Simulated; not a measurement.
In doubt: masses and optical values from hybrid runs of this build are listed as unsure (in some of the runs), which bears on the screening that GW takes from such a start.

Two G0W0 runs on GaAs (4H polytype) (P6_3mc).

Symmetry: P6_3mc, No. 186, hexagonal system. The conventional cell has a = 3.996 Å, b = 3.996 Å, c = 13.093 Å, α = 90.00°, β = 90.00°, γ = 120.00°. Ga has 4 As at 2.45 Å nearest. Nearest to Ga lie 4 As at 2.45 to 2.46 Å. Nearest to As lie 4 Ga at 2.45 Å. As has 4 Ga at 2.45 to 2.46 Å nearest. Farther neighbours are not listed.

```yaml
crystal:
  lattice:
    - [3.99622, 0.00000, 0.00000]
    - [-1.99811, 3.46083, 0.00000]
    - [0.00000, 0.00000, 13.09296]
  atoms:
    - { symbol: Ga, position: [0.00000, 0.00000, 0.00030] }
    - { symbol: Ga, position: [0.33333, 0.66667, 0.24981] }
    - { symbol: Ga, position: [0.00000, 0.00000, 0.50030] }
    - { symbol: Ga, position: [0.66667, 0.33333, 0.74981] }
    - { symbol: As, position: [0.00000, 0.00000, 0.18708] }
    - { symbol: As, position: [0.33333, 0.66667, 0.43781] }
    - { symbol: As, position: [0.00000, 0.00000, 0.68708] }
    - { symbol: As, position: [0.66667, 0.33333, 0.93781] }
```

The structure was relaxed with PBEsol. This is not the form that GaAs usually takes at ambient conditions. The runs that relaxed it are not among those shown.

The first (start PBEsol, 6×6×2 mesh, 540 empty bands, screening to 120 eV, PAW set soft_1 files; 8 threads of Arm Neoverse V2, shared host) gave, on its mesh: starting gap 0.44 eV, G0W0 gap 1.23 eV, RPA ε∞ (mean) 49.50, 16 min.

Q: The second changes start from PBEsol to HSE06. What does it give?

It gave: starting gap 1.41 eV, G0W0 gap 1.78 eV, RPA ε∞ (mean) 10.81, 19 min. The G0W0 gap moves by +0.55 eV, +0.97 eV from the start and −0.42 eV from the correction. Σc changes by −0.03 eV at the valence top and −0.01 eV at the conduction bottom, and Σx − Vxc between them by −0.45 eV.

Limits: not at the basis limit; mesh may overstate the screening; no spin-orbit coupling; coarse k mesh.

[Paths, hosts, dates, memory and timing lines, banners, echoed tables and standing remarks are left out of the program output.]

[Logs are printed without paths, hosts, clocks, repeated set-up lines and the standing remarks that a program may print on its own settings, such as how far it seeks lower states.]

[Runs of the session that timed out or met a known fault of the program may be left out.]

[Cells called generated may have been cut or substituted from an entry of the Crystallography Open Database or the Materials Project.]

[Hosts, paths, dates, database ids (printed as entryN), source tags and the programs' standing remarks are cut or masked in the printed files.]
